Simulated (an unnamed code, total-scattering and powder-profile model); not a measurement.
# The PDF of ZnInGaAgS4

Space group I-4 (no. 82), a = 5.7523 Å, c = 10.8259 Å.

| site | atom | x | y | z |
| --- | --- | --- | --- | --- |
| 2b | In | 1/2 | 1/2 | 0 |
| 2d | Ag | 1/2 | 0 | 1/4 |
| 2c | Ga | 0 | 1/2 | 1/4 |
| 2a | Zn | 0 | 0 | 0 |
| 8g | S | 0.2089 | 0.7577 | 0.1312 |

The structure is made up (other elements in a known structure type) and was relaxed with DFT (PBEsol) in that symmetry; it need not be stable.

G(r) = 4πr[ρ(r) − ρ₀] is calculated in real space: each pair gives a Gaussian of variance (Ui + Uj)(1 − δ₂/r² + Qbroad²r²) and weight bi bj/⟨b⟩², damped by exp(−(Qdamp r)²/2) and cut at Qmax. Settings: X-ray weights (bi = Z), Uiso In 0.0068, Ag 0.0072, Ga 0.0083, Zn 0.0064, S 0.0099 Å², Qmax 22 Å⁻¹, Qdamp 0.045 Å⁻¹, Qbroad 0.01 Å⁻¹, δ₂ 1 Å², r up to 15.0 Å.

Q: Where are the maxima of G(r), and which pairs make the first ones?

| maximum (Å) | G (Å⁻²) | heaviest pairs near it |
| --- | --- | --- |
| 2.53 | 1.0 | In–S 2.649 Å, 4 per In on average; Ag–S 2.530 Å, 4 per Ag on average; Ga–S 2.301 Å, 4 per Ga on average |
| 3.98 | 7.4 | In–Ag 3.949 Å, 4 per In on average; In–Ga 3.949 Å, 4 per In on average; In–Zn 4.068 Å, 4 per In on average |

Maxima of clear prominence from the shortest distance on, r in Å (G in Å⁻²): 2.53 (1.0), 3.98 (7.4), 4.57 (1.3), 5.78 (0.1), 6.95 (6.5), 8.18 (1.1), 8.59 (0.7), 9.08 (2.3), 9.79 (-0.8), 10.63 (7.1), 12.20 (3.8), 13.17 (0.8), 14.01 (2.4), 14.62 (2.6).

r in Å, G in Å⁻²: 1.00 -0.6, 1.20 -0.7, 1.40 -0.8, 1.60 -0.9, 1.80 -1.0, 2.00 -1.1, 2.20 0.0, 2.40 0.9, 2.60 0.9, 2.80 -0.9, 3.00 -1.6, 3.20 -1.8, 3.40 -1.9, 3.60 -1.5, 3.80 1.9, 4.00 7.3, 4.20 0.7, 4.40 0.2, 4.60 1.3, 4.80 0.1, 5.00 -1.4, 5.20 -2.4, 5.40 -1.6, 5.60 -1.4, 5.80 0.1, 6.00 -0.2, 6.20 -0.7, 6.40 -2.0, 6.60 -1.2, 6.80 3.9, 7.00 6.1, 7.20 -0.1, 7.40 -1.4, 7.60 -1.9, 7.80 -0.9, 8.00 0.7, 8.20 1.1, 8.40 -0.3, 8.60 0.7, 8.80 -1.8, 9.00 1.2, 9.20 0.3, 9.40 -2.9, 9.60 -2.4, 9.80 -0.8, 10.00 -2.1, 10.20 -0.5, 10.40 4.4, 10.60 7.0, 10.80 3.6, 11.00 -1.6, 11.20 -3.2, 11.40 -2.7, 11.60 -1.5, 11.80 -1.5, 12.00 -0.1, 12.20 3.8, 12.40 -1.0, 12.60 -1.9, 12.80 0.4, 13.00 -0.1, 13.20 0.7, 13.40 -0.9, 13.60 -1.4, 13.80 0.0, 14.00 2.4, 14.20 1.7, 14.40 1.1, 14.60 2.6, 14.80 -0.2, 15.00 -0.6

Measured cost: 77 s on 4 threads of Arm Neoverse V1, shared host (unnamed code, cell relaxation, PBEsol, ZnInGaAgS4, 8 atoms, k-mesh 6×6×6, cutoff 420 eV).

[A formula made up here can match a known compound.]
